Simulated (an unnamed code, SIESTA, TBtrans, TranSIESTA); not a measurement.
# Transport through two W(110) faces with their outer planes 3.9 Å apart, part 2 of 5

A study of how the conductance of two W(110) faces with their outer planes 3.9 Å apart changes with the level of theory. The current runs along the third cell vector; the first and last atoms are layers of the leads.

SIESTA 5.4.2, TranSIESTA 5.4.2, TBtrans 5.4.2 and the unnamed code; PBE, numerical atomic orbitals (DZP), PseudoDojo norm-conserving files converted to PSML; other levels are named step by step (the session's first sound run).

So far. Step 2 (Bulk run of the lead): SIESTA lists orbital radii in bohr. The longest on the lead's atoms, 6.68 bohr, is 3.54 Å, so two such orbitals overlap up to 7.07 Å; the nearest atoms of layers two apart are 11.35 Å apart. The projectors of the pseudopotentials let the Hamiltonian reach a little farther than the overlap. Step 3 (Self-consistent junction, 0 V, case PBE, DZP): The open region is not held to a fixed charge; it ends 0.0012 electron over neutrality, which is small.

## Step 4: T(E) at 0 V, case PBE, DZP

This step: PBE, numerical atomic orbitals (DZP), PseudoDojo norm-conserving files converted to PSML; open system by non-equilibrium Green functions (TBtrans 5.4.2).

With the Hamiltonian fixed, the transmission follows on an energy grid along the real axis; no further self-consistency is needed.

Input file TBT.fdf:

```
TS.Voltage 0 eV
%block TBT.k
  16 0 0 0.0
  0 18 0 0.0
  0 0 1 0.0
%endblock TBT.k
%block TBT.Contour.line
  from -1.02 eV to 1.02 eV
  delta 0.04 eV
  method mid-rule
%endblock TBT.Contour.line
TBT.T.Bulk true
TBT.DOS.Gf true
TBT.T.Eig 0
TBT.Elecs.Eta 0.0001 eV
%include DEV.fdf
```

Launch:

```bash
$ OMP_NUM_THREADS=1 mpirun -n 4 tbtrans TBT.fdf > dzp.tbt0.out
```

Numbers of over 12 decimals in the logs are rounded to 6 here.

What it wrote:

```text
[set-up: chosen lines alone; mixer, timer, moment and ruler lines and repeats of a warning are left out throughout]
                           *  WELCOME TO TBtrans  *
reinit: Reading from file TBT.fdf
reinit: System Label: DEV
tbt: Number of transport k-points = 146
tbt: Electronic temperature (reference)             =  300.0000 K
tbt: No applied bias
tbt:           >> Electrodes <<
tbt: >> Left
tbt:   Chemical shift                               =    0.000000 eV
tbt:   Electronic temperature                       =  300.000000 K
tbt:   Electrode self-energy imaginary Eta          =  0.1000E-03 eV
tbt: >> Right
tbt:   Chemical shift                               =    0.000000 eV
tbt:   Electronic temperature                       =  300.000000 K
tbt:   Electrode self-energy imaginary Eta          =  0.1000E-03 eV
ts:              >> TBtrans contour <<
 Left principal cell is perfect!
 Right principal cell is perfect!
Region (4): [A]-device
  [ 5 -- 8 ]
  [ 1 -- 4 ]
  [ 5 -- 7 ]
  [ 9 -- 12 ]
  [ 6 -- 8 ]
Region (3): [TRI] device region
tbt: Estimated file size of DEV.TBT.nc: 6.571 MB
[...]
Currents (ensure entire Fermi function window):
Left -> Right, V [V] / I [A]:  0.00000     V /  0.00000     A
Left -> Right, V [V] / P [W]:  0.00000     V /  0.00000     W
```

Numbers from this step:

```
transmission at the Fermi level : 0.1509
open channels of the lead       : 0.8950
conductance                     : 0.1496 G₀
conductance per area            : 1.62e14 S/m²
```

One spin. Table of transmission by energy, zero at the Fermi level:

energy (eV), transmission and a bar from the least value:
```
   -1.000      0.203 #########
   -0.960      0.189 #######
   -0.880      0.188 #######
   -0.840      0.179 ######
   -0.800      0.179 ######
   -0.720      0.168 #####
   -0.680      0.161 ####
   -0.640      0.148 ###
   -0.560      0.134 #
   -0.520      0.124 
   -0.440      0.132 #
   -0.400      0.130 #
   -0.360      0.133 #
   -0.280      0.123 
   -0.240      0.122 
   -0.200      0.126 #
   -0.120      0.140 ##
   -0.080      0.153 ###
   -0.040      0.134 #
    0.000      0.151 ###
    0.040      0.158 ####
    0.080      0.159 ####
    0.120      0.174 ######
    0.200      0.176 ######
    0.240      0.187 #######
    0.280      0.211 ##########
    0.360      0.240 #############
    0.400      0.257 ###############
    0.440      0.279 #################
    0.520      0.283 ##################
    0.560      0.290 ##################
    0.640      0.316 #####################
    0.680      0.326 ######################
    0.720      0.341 ########################
    0.800      0.371 ###########################
    0.840      0.379 ############################
    0.880      0.378 ############################
    0.960      0.393 #############################
    1.000      0.399 ##############################
```

At the mean Fermi level; k in fractions of b1, b2. Transmission by k, the first 40 of 146 rows:

| k1 | k2 | weight | t |
| --- | --- | --- | --- |
| -0.4375 | -8.92e-18 | 0.006944 | 0.1976 |
| -0.375 | -1.84e-17 | 0.006944 | 1.96e-9 |
| -0.3125 | 9.72e-18 | 0.006944 | 3.55e-12 |
| -0.25 | 2.68e-19 | 0.006944 | 1.59e-10 |
| -0.1875 | -9.18e-18 | 0.006944 | 0.1307 |
| -0.125 | 1.34e-19 | 0.006944 | 0.1079 |
| -0.0625 | 6.71e-20 | 0.006944 | 0.4344 |
| 0 | 0 | 0.003472 | 0.6639 |
| 0.5 | -5.37e-19 | 0.003472 | 0.2571 |
| -0.4375 | 0.05556 | 0.006944 | 0.1291 |
| -0.375 | 0.05556 | 0.006944 | 2.20e-8 |
| -0.3125 | 0.05556 | 0.006944 | 2.04e-11 |
| -0.25 | 0.05556 | 0.006944 | 1.22e-11 |
| -0.1875 | 0.05556 | 0.006944 | 1.87e-9 |
| -0.125 | 0.05556 | 0.006944 | 0.2202 |
| -0.0625 | 0.05556 | 0.006944 | 0.03238 |
| 0 | 0.05556 | 0.006944 | 0.001322 |
| 0.0625 | 0.05556 | 0.006944 | 0.498 |
| 0.125 | 0.05556 | 0.006944 | 0.02114 |
| 0.1875 | 0.05556 | 0.006944 | 0.3198 |
| 0.25 | 0.05556 | 0.006944 | 0.01253 |
| 0.3125 | 0.05556 | 0.006944 | 5.93e-11 |
| 0.375 | 0.05556 | 0.006944 | 7.50e-12 |
| 0.4375 | 0.05556 | 0.006944 | 2.31e-8 |
| 0.5 | 0.05556 | 0.006944 | 0.1934 |
| -0.4375 | 0.1111 | 0.006944 | 9.01e-7 |
| -0.375 | 0.1111 | 0.006944 | 4.98e-10 |
| -0.3125 | 0.1111 | 0.006944 | 2.78e-11 |
| -0.25 | 0.1111 | 0.006944 | 2.73e-11 |
| -0.1875 | 0.1111 | 0.006944 | 1.30e-9 |
| -0.125 | 0.1111 | 0.006944 | 0.03712 |
| -0.0625 | 0.1111 | 0.006944 | 0.8946 |
| 0 | 0.1111 | 0.006944 | 0.9125 |
| 0.0625 | 0.1111 | 0.006944 | 0.02285 |
| 0.125 | 0.1111 | 0.006944 | 0.07207 |
| 0.1875 | 0.1111 | 0.006944 | 0.2826 |
| 0.25 | 0.1111 | 0.006944 | 0.6357 |
| 0.3125 | 0.1111 | 0.006944 | 0.02973 |
| 0.375 | 0.1111 | 0.006944 | 0.01202 |
| 0.4375 | 0.1111 | 0.006944 | 0.006343 |

Mulliken DOS an atom, one spin over height of the atomic layer and energy from the Fermi level.

Ten even steps from '_' (0.103 states/eV) to '@' (0.586 states/eV), each cell a mean:
```
**####**
**####**
**####**
++####++
++%%%%++
==####==
--++++--
::++++::
::====::
::++++::
::@@@@::
..::::..
..::::..
__----__
__====__
__----__
__----__
__====__
__====__
__====__
..----..
::----::
```
Columns: height of the atomic layer (Å) from 10.1 to 18.5 (not evenly spaced); rows upwards: energy from the Fermi level (eV) from -1 to 1.

One spin. The open channels of the lead by energy, zero at the Fermi level:

| energy (eV) | open channels of the lead |
| --- | --- |
| -1.000 | 0.812 |
| -0.960 | 0.826 |
| -0.880 | 0.868 |
| -0.840 | 0.840 |
| -0.800 | 0.847 |
| -0.720 | 0.805 |
| -0.680 | 0.798 |
| -0.640 | 0.777 |
| -0.560 | 0.777 |
| -0.520 | 0.722 |
| -0.440 | 0.708 |
| -0.400 | 0.687 |
| -0.360 | 0.715 |
| -0.280 | 0.694 |
| -0.240 | 0.743 |
| -0.200 | 0.763 |
| -0.120 | 0.840 |
| -0.080 | 0.847 |
| -0.040 | 0.874 |
| 0.000 | 0.895 |
| 0.040 | 0.923 |
| 0.080 | 0.943 |
| 0.120 | 0.951 |
| 0.200 | 0.958 |
| 0.240 | 0.965 |
| 0.280 | 0.999 |
| 0.360 | 1.09 |
| 0.400 | 1.22 |
| 0.440 | 1.32 |
| 0.520 | 1.29 |
| 0.560 | 1.33 |
| 0.640 | 1.35 |
| 0.680 | 1.37 |
| 0.720 | 1.42 |
| 0.800 | 1.48 |
| 0.840 | 1.51 |
| 0.880 | 1.53 |
| 0.960 | 1.56 |
| 1.000 | 1.58 |

One spin; device region. Density of states, device against energy, zero at the Fermi level; read off at these points:

| energy (eV) | density of states, device (states/eV) |
| --- | --- |
| -1.000 | 1.06 |
| -0.920 | 0.860 |
| -0.880 | 0.979 |
| -0.800 | 0.841 |
| -0.720 | 1.00 |
| -0.640 | 0.642 |
| -0.600 | 1.12 |
| -0.520 | 0.573 |
| -0.440 | 0.809 |
| -0.360 | 0.655 |
| -0.320 | 1.07 |
| -0.240 | 0.818 |
| -0.160 | 0.692 |
| -0.120 | 0.811 |
| -0.040 | 0.821 |
| 0.000 | 0.853 |
| 0.040 | 2.04 |
| 0.120 | 1.17 |
| 0.160 | 1.18 |
| 0.240 | 1.04 |
| 0.320 | 1.19 |
| 0.360 | 1.29 |
| 0.440 | 1.37 |
| 0.480 | 1.88 |
| 0.520 | 1.44 |
| 0.600 | 1.48 |
| 0.640 | 2.14 |
| 0.720 | 1.56 |
| 0.800 | 1.63 |
| 0.880 | 1.68 |
| 0.920 | 1.72 |
| 1.000 | 1.80 |

The conductance is 0.150 G0. By hand: With G0 = 2e²/h = 77.48 µS, G = 0.150 × 77.48 µS = 11.6 µS, a resistance of 86.3 kΩ a cell. Per area that is a resistance of 0.00617 Ω µm², or 5.14 fΩ m² once the contact resistance of the lead's 0.8964 channels (thermal mean) is taken off.

## Step 5: The same cell by plane waves

This step: PBE, plane waves with PAW; transmission by layers (unnamed code).

Plane waves have no basis tied to the atoms, so this run checks the orbital bases from outside. It uses PAW potentials and a periodic cell whose end atoms stand for the leads. Level: PBE, plane waves with PAW; transmission by layers.

Input file input.yaml:

```yaml
crystal:
  lattice:
    - [3.18, 0.0, 0.0]
    - [1.59, 2.2485995642, 0.0]
    - [0.0, 0.0, 28.6345952059]
  atoms:
    - { symbol: W, position: [0.0, 0.0, 0.0392636869] }
    - { symbol: W, position: [0.5, 0.0, 0.1177910608] }
    - { symbol: W, position: [0.0, 0.0, 0.1963184347] }
    - { symbol: W, position: [0.5, 0.0, 0.2748458086] }
    - { symbol: W, position: [0.0, 0.0, 0.3533731825] }
    - { symbol: W, position: [0.5, 0.0, 0.4319005564] }
    - { symbol: W, position: [0.0, 0.0, 0.5680994436] }
    - { symbol: W, position: [0.5, 0.0, 0.6466268175] }
    - { symbol: W, position: [0.0, 0.0, 0.7251541914] }
    - { symbol: W, position: [0.5, 0.0, 0.8036815653] }
    - { symbol: W, position: [0.0, 0.0, 0.8822089392] }
    - { symbol: W, position: [0.5, 0.0, 0.9607363131] }
kpoints:
  mp_grid: { grid: [8, 10, 1] }
hamiltonian:
  xc: pbe
scf:
  occupations: { method: fermi_dirac, width: 0.05 }
output:
  transmission: { leads: [[0, 2]], e_range: [-1.0, 1.0], de: 0.04, kmesh: [16, 18] }
  write_potential: true
  write_density: true
  volumetric_format: npy
```

Launch:

```bash
$ dft run input.yaml --threads 4 --pin off --max-ram 8192MiB --backend cpu --events-out ev --progress --plain --runs-dir out
```

What it wrote:

```text
Warning: crystal.symmetry: narrowed to the stabiliser of the k-point mesh — unitary ops 8 → 4; excluded 4 operations that carry a point of the 8×10×1 mesh (shift [0, 0, 0]) off the mesh (the run samples exactly the mesh kpoints.mp_grid names, as under crystal.symmetry.detect: false, and its converged state has the mesh's symmetry, not the crystal's; ε∞, the Born charges and the force constants of a linear response (`dielectric:` by the response, `phonons.method: dfpt`) are averaged over those of the crystal's operations that the state keeps within a tolerance, where `mesh_tensors`, `unaveraged_element` or `gamma_mean_max_change_ev_ang2` stands beside them; [rest of the remark cut]
Engine: dft, x86_64-unknown-linux-gnu
Pseudopotentials: kind: paw
Pseudopotential: W, paw, valence charge 14, recommended cutoff 420 eV (normal), W.paw
Functional definition: PBE
  parameter kappa = 0.804
  parameter beta = 0.066725
  exchange = pbe_x(kappa = kappa, mu = beta*pi^2/3)
  correlation = pbe_c(beta = beta)
Crystal: 12 atoms, lattice volume = 204.753 Å³
Basis set: ecut = 420 eV, 4041 PW (Γ)
Bands: 101, of which v1, the nominal top of the filled ones, is band 84 counted from 1 (83 counted from 0)
Symmetry: 4 space group operations
k-points: 42 of 80
Non-local potential: W, projectors of the file, l = 0: 3, l = 1: 2, l = 2: 2, l = 3: 1
PAW form: soft (Blöchl's): semilocal exchange-correlation on the pseudo side does not see the compensation charge
PAW one-centre angular grid: W, 590 points (default); XC on 64 Gauss nodes
Initial density: superposition of atomic densities (neutral atoms: chi_scale 0, normalization atom), corrected by the library's trained network
Initial wavefunctions: pseudopotential atomic-orbital guess
Functional: x = pbe(κ = 0.804, μ = 0.219515), c = pbe(β = 0.066725)
SCF iter   1: F=—  HF=-124615.689617 eV  |F-HF|=—  |Δ(HF+E_count)|=         —  Δρ=1.11e-2  dr2=2.49e1  ethr=1.77e-3  ⟨swp⟩=4.6  Hψ=15650  notcnv=0  defer=40
preconditioner: auto → Kerker (q_TF=auto, 2.640 Å⁻¹)  [metal: Δε(μ)=0.001 eV  Ē_g=4.977 eV  σ=0.050 eV  W_gap=0.00  n_scr=60 (ndim 8)  ℏωp=22.0 eV  f_vac=0.000  D(μ)=5.33/eV (n_scr^D=18)]
SCF iter   2: F=—  HF=-124615.558049 eV  |F-HF|=—  |Δ(HF+E_count)|=   1.32e-1  Δρ=7.08e-3  dr2=1.27e1  ethr=1.77e-3  ⟨swp⟩=1.1  Hψ=4918  notcnv=0  defer=37
SCF iter   3: F=—  HF=-124615.445523 eV  |F-HF|=—  |Δ(HF+E_count)|=   1.13e-1  Δρ=2.94e-3  dr2=1.02e-1  ethr=1.77e-3  ⟨swp⟩=1.8  Hψ=5115  notcnv=0  defer=40
SCF iter   4: F=—  HF=-124615.441801 eV  |F-HF|=—  |Δ(HF+E_count)|=   3.72e-3  Δρ=1.17e-3  dr2=3.20e-1  ethr=6.10e-5  ⟨swp⟩=1.5  Hψ=4855  notcnv=0  defer=186
SCF iter   5: F=—  HF=-124615.439159 eV  |F-HF|=—  |Δ(HF+E_count)|=   2.64e-3  Δρ=2.63e-4  dr2=2.11e-3  ethr=6.10e-5  ⟨swp⟩=1.0  Hψ=4057  notcnv=0  defer=186
SCF iter   6: F=—  HF=-124615.439066 eV  |F-HF|=—  |Δ(HF+E_count)|=   9.27e-5  Δρ=8.98e-5  dr2=1.46e-4  ethr=1.26e-6  ⟨swp⟩=2.0  Hψ=5093  notcnv=0  defer=186
SCF iter   7: F=—  HF=-124615.439049 eV  |F-HF|=—  |Δ(HF+E_count)|=   1.74e-5  Δρ=3.20e-5  dr2=2.24e-5  ethr=8.72e-8  ⟨swp⟩=2.0  Hψ=5265  notcnv=0  defer=186
SCF iter   8: F=—  HF=-124615.439462 eV  |F-HF|=—  |Δ(HF+E_count)|=   4.13e-4  Δρ=7.45e-6  dr2=3.06e-6  ethr=1.33e-8  ⟨swp⟩=2.0  Hψ=5289  notcnv=0  defer=187
SCF iter   9: F=—  HF=-124615.439462 eV  |F-HF|=—  |Δ(HF+E_count)|=   1.18e-7  Δρ=2.53e-6  dr2=4.50e-7  ethr=1.82e-9  ⟨swp⟩=1.8  Hψ=4487  notcnv=0  defer=187
SCF iter  10: F=-124615.439462 eV  HF=-124615.439462 eV  |F-HF|=2.10e-8  |Δ(HF+E_count)|=   1.01e-8  Δρ=7.25e-7  dr2=2.16e-8  ethr=5.95e-11  ⟨swp⟩=8.8  Hψ=8841  notcnv=0
SCF 1 converged in 10 iterations: F = -124615.439462 eV  dr2 = 2.16e-8
  greatest PAW one-centre occupation: 1.000 electrons in one spin orbital (limit 2), on the W atom at site 6 (counted from 0), in its partial waves of l = 0
transmission: 730 of 7300 steps passed
transmission: 1460 of 7300 steps passed
[...]
transmission: 7300 of 7300 steps passed
SCF converged after 10 iterations
Free energy (F): -124615.439462 eV
Harris-Foulkes:  -124615.439462 eV  (|F-HF|=2.10e-8)
Internal energy: -124615.378793 eV  (E = F + TS)
E sigma→0 (E₀):  -124615.409128 eV
Entropy (-TS):   -0.060669 eV (-5.056 meV/atom)
Fermi energy:    20.792487 eV
--- Per-component energies (eV) ---
  E_band       = -1283.698951
  E_kinetic    = 5385.947436
  E_local      = -13382.632406  (includes V_loc(G=0)·N_el)
  E_nonlocal   = 5.364033
  E_hartree    = 5531.872926
  E_xc         = -3197.544862
  E_vxc        = -2857.876604  (∫ρ·V_xc dr)
  E_paw        = -102748.647002  (= ΣΔE_a)
  E_vpaw       = -1498.239006  (= ΣTr[D̂ρ^β])
  E_aug_tail   = -0.000740  (compensation charges beyond the density's cutoff)
  E_ewald      = -16209.738178
  E_smearing   = -0.060669  (= −TS)
  E_closure    = -0.000000  (closes the sum)
  Σ components = -124615.439462   (vs F -124615.439462, Δ=0.00e0)
--- Band table (eV; the first three rows and the last of 42) ---
  k-point 0: bands = [... 80 lower, 19.5718, 19.5782, 19.8118, 20.1728, 20.2624, 20.4297, 20.6746, 21.2071, ... 13 higher]
  k-point 1: bands = [... 80 lower, 19.5663, 19.5966, 19.8017, 19.8258, 19.8906, 19.9312, 20.0540, 20.5155, ... 13 higher]
  k-point 2: bands = [... 80 lower, 19.5883, 19.7162, 19.7269, 19.7820, 19.9017, 20.0656, 20.3994, 20.6688, ... 13 higher]
  k-point 41: bands = [... 80 lower, 20.9104, 20.9104, 21.5882, 21.5882, 22.5392, 22.5392, 22.6021, 22.6021, ... 13 higher]
--- Transmission ---
  basis      : 63 plane waves across, 50 finite elements along
  points     : 146, standing for a mesh of 16 x 18
  energies   : 51 from -1.000000 to 1.000000 eV about the Fermi level, 0.040000 eV apart; the leads are filled to 0.000000 eV, and channels, transmission and decay are at 0.000000 eV
  crystal 0  : W2, at the sites [0, 2], period 4.4972 Å, over 26.98 Å; its Hamiltonian steps by up to 18.8 meV
    offset         : up to 0.0000 Å between an atom of the period and one for which it stands
    channels       : 9.097222e-1 a spin
    conductance    : none, the energies end too early or step too widely for 300 K: set another output.transmission.e_range or a lower de, or, where they end at an eighth of basis.ecutwfc, a higher one
    slowest decay  : 0.0171 /Å at (0.3125, 0.2222)
  junction   : crystal 0 to crystal 0, 0.70 to 24.84 Å
    transmission   : 1.521421e-1 a spin
    conductance    : none, the energies end too early or step too widely for 300 K: set another output.transmission.e_range or a lower de, or, where they end at an eighth of basis.ecutwfc, a higher one
```

The job ended after 2.4 min (4 threads; peak memory 1.1 GiB).

This step gave:

| Item | Value |
| --- | --- |
| free energy | -124615.4395 eV |
| transmission at the Fermi level | 0.1521 |

One spin. The transmission by energy, zero at the Fermi level:

| energy (eV) | transmission |
| --- | --- |
| -1.000 | 0.216 |
| -0.960 | 0.201 |
| -0.880 | 0.202 |
| -0.840 | 0.199 |
| -0.800 | 0.192 |
| -0.720 | 0.173 |
| -0.680 | 0.161 |
| -0.640 | 0.155 |
| -0.560 | 0.134 |
| -0.520 | 0.124 |
| -0.440 | 0.130 |
| -0.400 | 0.128 |
| -0.360 | 0.129 |
| -0.280 | 0.125 |
| -0.240 | 0.119 |
| -0.200 | 0.120 |
| -0.120 | 0.141 |
| -0.080 | 0.149 |
| -0.040 | 0.153 |
| 0.000 | 0.152 |
| 0.040 | 0.159 |
| 0.080 | 0.168 |
| 0.120 | 0.188 |
| 0.200 | 0.186 |
| 0.240 | 0.203 |
| 0.280 | 0.229 |
| 0.360 | 0.247 |
| 0.400 | 0.263 |
| 0.440 | 0.276 |
| 0.520 | 0.276 |
| 0.560 | 0.287 |
| 0.640 | 0.330 |
| 0.680 | 0.336 |
| 0.720 | 0.348 |
| 0.800 | 0.376 |
| 0.840 | 0.384 |
| 0.880 | 0.383 |
| 0.960 | 0.405 |
| 1.000 | 0.405 |

One spin. Table of open channels of the lead by energy, zero at the Fermi level:

| energy (eV) | open channels of the lead |
| --- | --- |
| -1.000 | 0.812 |
| -0.960 | 0.819 |
| -0.880 | 0.847 |
| -0.840 | 0.847 |
| -0.800 | 0.854 |
| -0.720 | 0.785 |
| -0.680 | 0.785 |
| -0.640 | 0.778 |
| -0.560 | 0.75 |
| -0.520 | 0.715 |
| -0.440 | 0.708 |
| -0.400 | 0.688 |
| -0.360 | 0.688 |
| -0.280 | 0.708 |
| -0.240 | 0.729 |
| -0.200 | 0.764 |
| -0.120 | 0.812 |
| -0.080 | 0.847 |
| -0.040 | 0.882 |
| 0.000 | 0.910 |
| 0.040 | 0.948 |
| 0.080 | 0.993 |
| 0.120 | 0.986 |
| 0.200 | 1 |
| 0.240 | 0.979 |
| 0.280 | 1.01 |
| 0.360 | 1.17 |
| 0.400 | 1.28 |
| 0.440 | 1.28 |
| 0.520 | 1.29 |
| 0.560 | 1.32 |
| 0.640 | 1.35 |
| 0.680 | 1.36 |
| 0.720 | 1.43 |
| 0.800 | 1.51 |
| 0.840 | 1.53 |
| 0.880 | 1.53 |
| 0.960 | 1.56 |
| 1.000 | 1.58 |

The transmission at the Fermi level is 0.152.

The transmission at the Fermi level comes to 0.152.

[end of part 2 of 5]

[Logs are printed without paths, hosts, clocks, repeated set-up lines and the standing remarks that a program may print on its own settings, such as how far it seeks lower states.]

[Hosts, paths, dates, database ids (printed as entryN), source tags and the programs' standing remarks are cut or masked in the printed files.]

[The hand estimate by Mott's formula is printed only where it lies within 25 % of the full integral.]
